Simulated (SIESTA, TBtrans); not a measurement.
# Green-function transport: 1 layer of Rh in Cu(111), on the host's in-plane sites (partly relaxed at zero bias, lead layers held), first of a series, part 2 of 3

Aim: the trend of the conductance over a series that starts from 1 layer of Rh in Cu(111), on the host's in-plane sites (partly relaxed at zero bias, lead layers held). The current runs along the third cell vector; the first and last atoms are layers of the leads.

SIESTA 5.4.2 and TBtrans 5.4.2; PBE, numerical atomic orbitals (DZP), PseudoDojo norm-conserving files converted to PSML; Green functions with half-infinite leads (the session's first sound run).

So far. Step 2 (Relaxing the channel): The path lists 2 of the run's 3 geometries; the energy of the last one is missing from the table. From the first geometry to the last the energy changes by -0.0111 eV. Step 3 (The electrode): SIESTA lists orbital radii in bohr. The longest on the lead's atoms, 6.29 bohr, is 3.33 Å, so two such orbitals overlap up to 6.66 Å; the nearest atoms of layers two apart are 8.54 Å apart. The projectors of the pseudopotentials let the Hamiltonian reach a little farther than the overlap.

In doubt: a PseudoDojo file used here is known to give poor structures and forces, which bears on pressures, cells, forces and phonons.

### Step 4. The junction at zero bias, case layers 1

This step: PBE, numerical atomic orbitals (DZP), PseudoDojo norm-conserving files converted to PSML; periodic run of the junction (SIESTA 5.4.2).

System of this step: 1 layer of Rh in Cu(111), on the host's in-plane sites as built, then relaxed. The cell holds 15 atoms: 14 Cu and 1 Rh. Its edges and angles: a = 2.574 Å, b = 2.574 Å, c = 31.870 Å, α = 90.0°, β = 90.0°, γ = 60.0°. Regions: left electrode layer, 3 atoms (3 Cu); scattering region, 9 atoms (8 Cu and 1 Rh); right electrode layer, 3 atoms (3 Cu). The structure's axis is c.

The junction runs as a periodic cell, and its Hamiltonian is saved for the transmission.

The input, DEV.fdf:

```
SystemLabel DEV
NumberOfAtoms 15
NumberOfSpecies 2
%block ChemicalSpeciesLabel
  1 29 Cu
  2 45 Rh
%endblock ChemicalSpeciesLabel
LatticeConstant 1.0 Ang
%block LatticeVectors
  2.573869 0.000000 0.000000
  1.286934 2.229036 0.000000
  0.000000 0.000000 31.869891
%endblock LatticeVectors
AtomicCoordinatesFormat Ang
%block AtomicCoordinatesAndAtomicSpecies
  0.000000 0.000000 1.050777 1
  1.286934 0.743012 3.152332 1
  2.573869 1.486024 5.253887 1
  0.000003 0.000002 7.354203 1
  1.287238 0.743187 9.458009 1
  2.573542 1.485835 11.599012 1
  -0.000000 -0.000000 13.833576 2
  1.287247 0.743193 16.067979 1
  2.573553 1.485842 18.208619 1
  -0.000001 -0.000001 20.312006 1
  1.287233 0.743185 22.412706 1
  2.573562 1.485847 24.514490 1
  0.000000 0.000000 26.616004 1
  1.286934 0.743012 28.717559 1
  2.573869 1.486024 30.819113 1
%endblock AtomicCoordinatesAndAtomicSpecies
XC.Functional GGA
XC.Authors PBE
PAO.BasisSize DZP
PAO.EnergyShift 0.01 Ry
PAO.SplitNorm 0.15
Mesh.Cutoff 300 Ry
ElectronicTemperature 300 K
Spin non-polarized
MaxSCFIterations 200
SCF.MustConverge true
SCF.DM.Tolerance 0.0001
SCF.H.Tolerance 0.001 eV
SCF.Mixer.Method Pulay
SCF.Mixer.Weight 0.05
SCF.Mixer.History 10
WriteMullikenPop 1
%block kgrid.MonkhorstPack
  10 0 0 0.0
  0 10 0 0.0
  0 0 2 0.0
%endblock kgrid.MonkhorstPack
%block TS.Elecs
  Left
  Right
%endblock TS.Elecs
%block TS.Elec.Left
  HS ELEC.TSHS
  DM-init bulk
  chemical-potential Left
  semi-inf-direction -A3
  electrode-position 1
  bulk true
  Eta 0.0001 eV
  Out-of-core true
  tbt.Out-of-core false
%endblock TS.Elec.Left
%block TS.Elec.Right
  HS ELEC.TSHS
  DM-init bulk
  chemical-potential Right
  semi-inf-direction +A3
  electrode-position end -1
  bulk true
  Eta 0.0001 eV
  Out-of-core true
  tbt.Out-of-core false
%endblock TS.Elec.Right
%block TS.ChemPots
  Left
  Right
%endblock TS.ChemPots
%block TS.ChemPot.Left
  mu V/2
  contour.eq
    begin
      C-Left
      T-Left
    end
%endblock TS.ChemPot.Left
%block TS.Contour.C-Left
  part circle
  from -130.0 eV + V/2 to -10 kT + V/2
  points 40
  method g-legendre
%endblock TS.Contour.C-Left
%block TS.Contour.T-Left
  part tail
  from prev to inf
  points 10
  method g-fermi
%endblock TS.Contour.T-Left
%block TS.ChemPot.Right
  mu -V/2
  contour.eq
    begin
      C-Right
      T-Right
    end
%endblock TS.ChemPot.Right
%block TS.Contour.C-Right
  part circle
  from -130.0 eV - V/2 to -10 kT - V/2
  points 40
  method g-legendre
%endblock TS.Contour.C-Right
%block TS.Contour.T-Right
  part tail
  from prev to inf
  points 10
  method g-fermi
%endblock TS.Contour.T-Right
TS.Elecs.Neglect.Principal true
TS.Contours.Eq.Pole 2.5 eV
%block TS.Contours.nEq
  neq
%endblock TS.Contours.nEq
%block TS.Contour.nEq.neq
  part line
  from -|V|/2 - 5 kT to |V|/2 + 5 kT
  delta 0.02 eV
  method mid-rule
%endblock TS.Contour.nEq.neq
Diag.ParallelOverK true
SaveElectrostaticPotential true
DM.UseSaveDM true
SolutionMethod diagon
TS.HS.Save true
```

Started as:

```bash
$ OMP_NUM_THREADS=1 mpirun -n 4 siesta DEV.fdf > s0.scf0.out
```

What it wrote:

```text
[set-up: chosen lines alone; mixer, timer, moment and ruler lines and repeats of a warning are left out throughout]
                           *  WELCOME TO SIESTA  *
reinit: Reading from file DEV.fdf
reinit: System Label: DEV
Semicore shell(s) with  8 electrons included in the valence for Cu
Semicore shell(s) with  8 electrons included in the valence for Rh
# WARNING: This information might be incomplete!
siesta: System type = bulk
initatomlists: Number of atoms, orbitals, and projectors:     15   285   270
redata: Spin configuration                          = none
redata: Mesh Cutoff                                 =   300.0000 Ry
redata: Max. number of SCF Iter                     =      200
Total number of electrons:   283.000000
siesta: k-grid: Number of k-points = 116
Attempting to read DM from file... Failed...
InitMesh: MESH = 24 x 24 x 360 = 207360
InitMesh: Mesh cutoff (required, used) =   300.000   320.398 Ry
[...]
iscf     Eharris(eV)        E_KS(eV)     FreeEng(eV)     dDmax    Ef(eV) dHmax(eV)
   scf:    1   -73863.318915   -74905.621442   -74905.644583  2.297652  3.508061206.104476
   scf:    2    -3635.167675   -52769.174978   -52769.199908  3.373504  6.168410**********
   scf:    3   -74319.025957   -75215.999786   -75216.033396  3.768818  2.519396 93.206548
   scf:    4   -75151.280685   -75250.763642   -75250.784012  0.174392  2.152979 54.445480
   scf:    5   -75084.543756   -75269.616554   -75269.647723  0.811666  1.419411119.591232
   scf:    6   -75125.572960   -75311.829360   -75311.843112  0.611566  0.934756 74.797580
   scf:    7   -75300.552871   -75319.224357   -75319.238232  0.102074  0.732297 75.105148
   scf:    8   -74985.732184   -75304.566594   -75304.579674  0.943338 -0.677108131.647522
   scf:    9   -74861.337425   -75294.656558   -75294.672101  0.621537 -1.257740137.228229
   scf:   10   -75442.726674   -75400.187058   -75400.205684  0.303989 -1.103136 32.696003
   scf:   11   -75258.338145   -75368.034118   -75368.046394  0.369320 -0.900345 81.305493
   scf:   12   -75419.500615   -75401.260387   -75401.277695  0.152637 -1.071017 31.064981
   scf:   13   -75398.691195   -75405.915581   -75405.935052  0.150206 -1.138334 13.359125
   scf:   14   -75406.964114   -75406.493689   -75406.514330  0.016894 -1.145256  9.230399
   scf:   15   -75388.199487   -75401.858229   -75401.875787  0.128241 -1.116661 29.436124
   scf:   16   -75405.387627   -75403.726894   -75403.744940  0.021017 -1.151215 23.435172
   scf:   17   -75406.942501   -75405.501851   -75405.521848  0.027906 -1.163331 15.975291
   scf:   18   -75406.675245   -75406.129108   -75406.149882  0.011762 -1.174622 12.303986
   scf:   19   -75407.305376   -75406.849053   -75406.870641  0.020074 -1.189780  5.692627
   scf:   20   -75407.038419   -75407.045831   -75407.067382  0.015297 -1.203076  0.141221
   scf:   21   -75406.750813   -75406.949706   -75406.971373  0.011598 -1.212538  3.963160
   scf:   22   -75407.040715   -75407.046705   -75407.068346  0.012229 -1.221551  0.139550
   scf:   23   -75407.046998   -75407.046891   -75407.068526  0.002765 -1.226123  0.083806
   scf:   24   -75407.046901   -75407.046919   -75407.068571  0.000434 -1.226454  0.024414
   scf:   25   -75407.046831   -75407.046891   -75407.068547  0.000831 -1.227712  0.078981
   scf:   26   -75407.046732   -75407.046897   -75407.068545  0.000840 -1.227736  0.096421
   scf:   27   -75407.046965   -75407.046944   -75407.068597  0.000252 -1.227846  0.030698
   scf:   28   -75407.046957   -75407.046955   -75407.068613  0.000784 -1.227682  0.006017
   scf:   29   -75407.046957   -75407.046956   -75407.068615  0.000184 -1.227809  0.003146
   scf:   30   -75407.046956   -75407.046956   -75407.068614  0.000029 -1.227785  0.002641
   scf:   31   -75407.046958   -75407.046957   -75407.068615  0.000163 -1.228003  0.003118
   scf:   32   -75407.046958   -75407.046957   -75407.068616  0.000083 -1.228229  0.004375
   scf:   33   -75407.046956   -75407.046957   -75407.068616  0.000066 -1.228331  0.000388
SCF Convergence by DM+H criterion
max |DM_out - DM_in|         :     0.0000655480
max |H_out - H_in|      (eV) :     0.0003882875
SCF cycle converged after 33 iterations
[...]
siesta: E_KS(eV) =           -75407.0470
[...]
Max    0.130509    constrained
[...]
siesta: Final energy (eV):
siesta:  Band Struct. =  -10303.022148
siesta:       Kinetic =   34169.350671
siesta:       Hartree =   23099.821276
siesta:         Edftu =       0.000000
siesta:       Eso     =       0.000000
siesta:    Ext. field =       0.000000
siesta:         Exch. =   -8916.586039
siesta:         Corr. =    -477.989396
siesta:     Bulk bias =       0.000000
siesta:   Exch.-corr. =   -9394.575435
siesta:  Ion-electron =  -81062.737645
siesta:       Ion-ion =  -42218.905824
siesta:       Ekinion =       0.000000
siesta: D3 dispersion =       0.000000
siesta:         Total =  -75407.046957
siesta:         Fermi =      -1.228331
siesta: Atomic forces (eV/Ang):
siesta:      1   -0.000001   -0.000000   -0.003369
siesta:      2   -0.000001   -0.000002    0.001931
siesta:      3   -0.000014   -0.000008    0.011236
siesta:      4    0.000048    0.000028   -0.009738
siesta:      5   -0.000467   -0.000270    0.123770
siesta:      6    0.003115    0.001804    0.057040
siesta:      7   -0.000005   -0.000003   -0.004566
siesta:      8   -0.000320   -0.000185   -0.074473
siesta:      9    0.000436    0.000250   -0.130509
siesta:     10    0.000011    0.000007    0.012190
siesta:     11   -0.000317   -0.000184   -0.003723
siesta:     12   -0.000307   -0.000177   -0.004300
siesta:     13   -0.000070   -0.000040   -0.002036
siesta:     14    0.000013    0.000007    0.001399
siesta:     15    0.000005    0.000004    0.002091
siesta: ----------------------------------------
siesta:    Tot    0.002126    0.001231   -0.023059
[...]
WARNING: BASIS_ENTHALPY and BASIS_HARRIS_ENTHALPY files are deprecated. They will be removed in future releases.
[...]
Mulliken Atomic Populations:
Atom #   charge [q] valence [e]  Species
     1     0.000244   18.999756  Cu
     2    -0.000396   19.000396  Cu
     3    -0.000623   19.000623  Cu
     4    -0.005086   19.005086  Cu
     5    -0.000630   19.000630  Cu
     6    -0.029980   19.029980  Cu
     7     0.072452   16.927548  Rh
     8    -0.029680   19.029680  Cu
     9    -0.000801   19.000801  Cu
    10    -0.005314   19.005314  Cu
    11    -0.000394   19.000394  Cu
    12    -0.000068   19.000068  Cu
    13    -0.000066   19.000066  Cu
    14     0.000054   18.999946  Cu
    15     0.000287   18.999713  Cu
--------------------
 Total     0.000000
[...]
Job completed
Job completed
```

Run time: 90 s. Hardware: 4 MPI ranks of Arm Neoverse V2, shared host; peak memory 0.88 GiB.

Numbers from this step:

```yaml
free_energy: -75407.0686 eV
fermi_energy: -1.228 eV
orbitals: 285
lead_step: 0.01163 eV
```

This run is periodic; the leads' self-energies come in only at the next step. Counted from each run's Fermi level, the end layer's on-site energies lie 0.012 eV from those of the bulk electrode, a small step on average.

### Step 5. Transmission at zero bias, 15 atoms, case layers 1

This step: PBE, numerical atomic orbitals (DZP), PseudoDojo norm-conserving files converted to PSML; Hamiltonian of the periodic cell between leads' self-energies (TBtrans 5.4.2).

T(E) comes from the Green function of the saved Hamiltonian with both leads attached, energy by energy.

The input, TBT.fdf:

```
TS.Voltage 0 eV
TBT.HS DEV.TSHS
%block TBT.k
  20 0 0 0.0
  0 20 0 0.0
  0 0 1 0.0
%endblock TBT.k
%block TBT.Contour.line
  from -1.02 eV to 1.02 eV
  delta 0.04 eV
  method mid-rule
%endblock TBT.Contour.line
TBT.T.Bulk true
TBT.DOS.Gf true
TBT.T.Eig 0
TBT.Elecs.Eta 0.0001 eV
%include DEV.fdf
```

Started as:

```bash
$ OMP_NUM_THREADS=1 mpirun -n 4 tbtrans TBT.fdf > s0.tbt0.out
```

What it wrote:

```text
[set-up: chosen lines alone; mixer, timer, moment and ruler lines and repeats of a warning are left out throughout]
                           *  WELCOME TO TBtrans  *
reinit: Reading from file TBT.fdf
reinit: System Label: DEV
tbt: Number of transport k-points = 202
tbt: Electronic temperature (reference)             =  300.0000 K
tbt: No applied bias
tbt:           >> Electrodes <<
tbt: >> Left
tbt:   Chemical shift                               =    0.000000 eV
tbt:   Electronic temperature                       =  300.000000 K
tbt:   Electrode self-energy imaginary Eta          =  0.1000E-03 eV
tbt: >> Right
tbt:   Chemical shift                               =    0.000000 eV
tbt:   Electronic temperature                       =  300.000000 K
tbt:   Electrode self-energy imaginary Eta          =  0.1000E-03 eV
ts:              >> TBtrans contour <<
 Left principal cell is perfect!
 Right principal cell is perfect!
Region (9): [A]-device
  [ 4 -- 12 ]
  [ 1 -- 3 ]
  [ 4 -- 6 ]
  [ 13 -- 15 ]
  [ 10 -- 12 ]
Region (4): [TRI] device region
tbt: [memory] sum of electrode and sparse: 4.975 MB
tbt: Estimated file size of DEV.TBT.nc: 11.330 MB
[...]
Currents (ensure entire Fermi function window):
Left -> Right, V [V] / I [A]:  0.00000     V /  0.00000     A
Left -> Right, V [V] / P [W]:  0.00000     V /  0.00000     W
```

The job ended after 54 s (4 MPI ranks; peak memory 0.19 GiB).

This step gave:

```yaml
transmission_at_the_fermi_level: 0.6350
open_channels_of_the_lead: 0.8022
conductance: 0.6433 G₀
conductance_per_area: 8.69e14 S/m²
```

One spin. Transmission against energy, zero at the Fermi level:

```csv
energy (eV),transmission
-1.000,0.457
-0.960,0.459
-0.880,0.464
-0.840,0.465
-0.800,0.499
-0.720,0.491
-0.680,0.498
-0.640,0.507
-0.600,0.512
-0.560,0.509
-0.520,0.511
-0.440,0.491
-0.400,0.500
-0.360,0.514
-0.280,0.532
-0.240,0.553
-0.200,0.577
-0.120,0.570
-0.080,0.609
-0.040,0.637
0.000,0.635
0.040,0.674
0.080,0.661
0.120,0.664
0.200,0.640
0.240,0.631
0.280,0.622
0.360,0.609
0.400,0.600
0.440,0.586
0.520,0.550
0.560,0.555
0.640,0.575
0.680,0.588
0.720,0.598
0.800,0.607
0.840,0.608
0.880,0.605
0.960,0.593
1.000,0.583
```

At the mean Fermi level; k in fractions of b1, b2. Transmission by k, the first 40 of 202 rows:

```csv
k1,k2,weight,t
-0.45,1.74e-17,0.005,0.9992
-0.4,3.68e-18,0.005,0.9998
-0.35,-1.00e-17,0.005,0.9986
-0.3,1.25e-17,0.005,0.9864
-0.25,1.56e-17,0.005,0.9109
-0.2,1.84e-18,0.005,0.7198
-0.15,6.27e-18,0.005,0.3923
-0.1,9.21e-19,0.005,0.04153
-0.05,4.61e-19,0.005,4.96e-13
0,0,0.0025,1.22e-11
0.5,-3.11e-17,0.0025,0.9157
-0.45,0.05,0.005,0.9154
-0.4,0.05,0.005,0.9999
-0.35,0.05,0.005,0.9956
-0.3,0.05,0.005,0.9887
-0.25,0.05,0.005,0.9964
-0.2,0.05,0.005,0.9379
-0.15,0.05,0.005,0.1438
-0.1,0.05,0.005,0.2084
-0.05,0.05,0.005,1.10e-9
0,0.05,0.005,4.96e-13
0.05,0.05,0.005,4.98e-13
0.1,0.05,0.005,1.10e-9
0.15,0.05,0.005,0.2085
0.2,0.05,0.005,0.1435
0.25,0.05,0.005,0.938
0.3,0.05,0.005,0.9964
0.35,0.05,0.005,0.9888
0.4,0.05,0.005,0.9956
0.45,0.05,0.005,0.9999
0.5,0.05,0.005,0.9152
-0.45,0.1,0.005,0.8158
-0.4,0.1,0.005,0.8895
-0.35,0.1,0.005,0.8702
-0.3,0.1,0.005,0.9749
-0.25,0.1,0.005,0.9671
-0.2,0.1,0.005,0.989
-0.15,0.1,0.005,0.9891
-0.1,0.1,0.005,1.57e-5
-0.05,0.1,0.005,0.2084
```

Mulliken DOS an atom, one spin over height of the atomic layer and energy from the Fermi level.

Ten even steps from '0' (0.11 states/eV) to '9' (2.54 states/eV), each cell a mean:
```
000000000
000000000
000000000
000000000
000100000
000100000
000000000
000000000
000000000
000000000
000100000
000200000
000300000
000300000
000200000
000200000
000200000
000100000
000100000
000900000
000000000
000000000
```
Columns: height of the atomic layer (Å) from 7.35 to 24.5; rows upwards: energy from the Fermi level (eV) from -1 to 1.

One spin. The open channels of the lead by energy, zero at the Fermi level:

```csv
energy (eV),open channels of the lead
-1.000,0.617
-0.960,0.652
-0.880,0.682
-0.840,0.682
-0.800,0.682
-0.720,0.712
-0.680,0.712
-0.640,0.712
-0.560,0.712
-0.520,0.697
-0.440,0.727
-0.400,0.727
-0.360,0.727
-0.280,0.787
-0.240,0.802
-0.200,0.802
-0.120,0.802
-0.080,0.802
-0.040,0.802
0.000,0.802
0.040,0.802
0.080,0.802
0.120,0.802
0.200,0.787
0.240,0.787
0.280,0.787
0.360,0.787
0.400,0.787
0.440,0.817
0.520,0.817
0.560,0.817
0.640,0.847
0.680,0.847
0.720,0.847
0.800,0.847
0.840,0.847
0.880,0.847
0.960,0.832
1.000,0.832
```

One spin; device region. Density of states, device against energy, zero at the Fermi level; read off at these points:

energy (eV), density of states, device (states/eV) and a bar from the least value:
```
   -1.000       1.39 #
   -0.960       1.33 #
   -0.880       2.16 #####
   -0.840       2.28 #####
   -0.800       7.39 ##############################
   -0.720       1.71 ###
   -0.680       1.87 ###
   -0.640       1.70 ###
   -0.560       1.59 ##
   -0.520       1.82 ###
   -0.440       2.01 ####
   -0.400       1.92 ####
   -0.360       1.94 ####
   -0.280       2.14 #####
   -0.240       2.18 #####
   -0.200       2.62 #######
   -0.120       1.98 ####
   -0.080       2.16 #####
   -0.040       1.63 ##
    0.000       1.77 ###
    0.040       1.67 ##
    0.080       1.42 #
    0.120       1.44 #
    0.200       1.21 
    0.240       1.18 
    0.280       1.17 
    0.360       1.16 
    0.400       1.18 
    0.440       1.31 #
    0.520       1.51 ##
    0.560       1.41 #
    0.640       1.61 ##
    0.680       1.54 ##
    0.720       1.44 #
    0.800       1.34 #
    0.840       1.25 
    0.880       1.22 
    0.960       1.19 
    1.000       1.19
```

The conductance is 0.643 G0. By hand: With G0 = 2e²/h = 77.48 µS, G = 0.643 × 77.48 µS = 49.8 µS, a resistance of 20.1 kΩ a cell. Per area that is a resistance of 0.00115 Ω µm², or 0.228 fΩ m² once the contact resistance of the lead's 0.8022 channels (thermal mean) is taken off.

### Step 6. Self-consistent junction, 0 V, case layers 2

This step: PBE, numerical atomic orbitals (DZP), PseudoDojo norm-conserving files converted to PSML; periodic run of the junction (SIESTA 5.4.2).

System of this step: 2 layers of Rh in Cu(111), on the host's in-plane sites as built, then relaxed. The cell holds 15 atoms: 13 Cu and 2 Rh. Its edges and angles: a = 2.574 Å, b = 2.574 Å, c = 32.216 Å, α = 90.0°, β = 90.0°, γ = 60.0°. Regions: left electrode layer, 3 atoms (3 Cu); scattering region, 9 atoms (7 Cu and 2 Rh); right electrode layer, 3 atoms (3 Cu). The structure's axis is c.

Changed here: layers 2.

DEV.fdf, as its differences from that of step 4:

```diff
@@ -11,3 +11,3 @@
   1.286934 2.229036 0.000000
-  0.000000 0.000000 31.869891
+  0.000000 0.000000 32.216457
 %endblock LatticeVectors
@@ -18,14 +18,14 @@
   2.573869 1.486024 5.253887 1
-  0.000003 0.000002 7.354203 1
-  1.287238 0.743187 9.458009 1
-  2.573542 1.485835 11.599012 1
-  -0.000000 -0.000000 13.833576 2
-  1.287247 0.743193 16.067979 1
-  2.573553 1.485842 18.208619 1
-  -0.000001 -0.000001 20.312006 1
-  1.287233 0.743185 22.412706 1
-  2.573562 1.485847 24.514490 1
-  0.000000 0.000000 26.616004 1
-  1.286934 0.743012 28.717559 1
-  2.573869 1.486024 30.819113 1
+  0.000260 0.000150 7.363773 1
+  1.288049 0.743656 9.514649 1
+  2.572935 1.485484 11.671373 1
+  -0.000050 -0.000029 13.911447 2
+  1.289130 0.744281 16.196440 2
+  2.573781 1.485974 18.445315 1
+  0.000088 0.000052 20.596083 1
+  1.287945 0.743596 22.745483 1
+  2.572396 1.485174 24.862478 1
+  0.000000 0.000000 26.962570 1
+  1.286934 0.743012 29.064125 1
+  2.573869 1.486024 31.165680 1
 %endblock AtomicCoordinatesAndAtomicSpecies
```

Started as:

```bash
$ OMP_NUM_THREADS=1 mpirun -n 4 siesta DEV.fdf > s1.scf0.out
```

What it wrote:

```text
[...]
initatomlists: Number of atoms, orbitals, and projectors:     15   285   270
siesta: k-grid: Number of k-points = 116
Attempting to read DM from file... Failed...
InitMesh: MESH = 24 x 24 x 360 = 207360
[...]
iscf     Eharris(eV)        E_KS(eV)     FreeEng(eV)     dDmax    Ef(eV) dHmax(eV)
[...]
scf:   27   -73439.175489   -73439.175487   -73439.193330  0.000104 -1.376093  0.008210
   scf:   28   -73439.175492   -73439.175490   -73439.193332  0.000128 -1.376350  0.003275
   scf:   29   -73439.175492   -73439.175491   -73439.193332  0.000064 -1.376418  0.001092
   scf:   30   -73439.175493   -73439.175492   -73439.193333  0.000048 -1.376493  0.000848
[...]
SCF Convergence by DM+H criterion
max |DM_out - DM_in|         :     0.0000482135
max |H_out - H_in|      (eV) :     0.0008480570
SCF cycle converged after 30 iterations
siesta:         Total =  -73439.175492
siesta:         Fermi =      -1.376493
Job completed
```

Wall time 83 s (4 MPI ranks); peak memory 0.89 GiB.

Numbers from this step:

```
free energy  : -73439.1933 eV
Fermi energy : -1.376 eV
lead step    : 0.001160 eV
```

Counted from each run's Fermi level, the end layer's on-site energies lie 0.0012 eV from those of the bulk electrode, a small step on average.

[end of part 2 of 3]

[Logs are printed without paths, hosts, clocks, repeated set-up lines and the standing remarks that a program may print on its own settings, such as how far it seeks lower states.]

[Hosts, paths, dates, database ids (printed as entryN), source tags and the programs' standing remarks are cut or masked in the printed files.]

[The hand estimate by Mott's formula is printed only where it lies within 25 % of the full integral.]
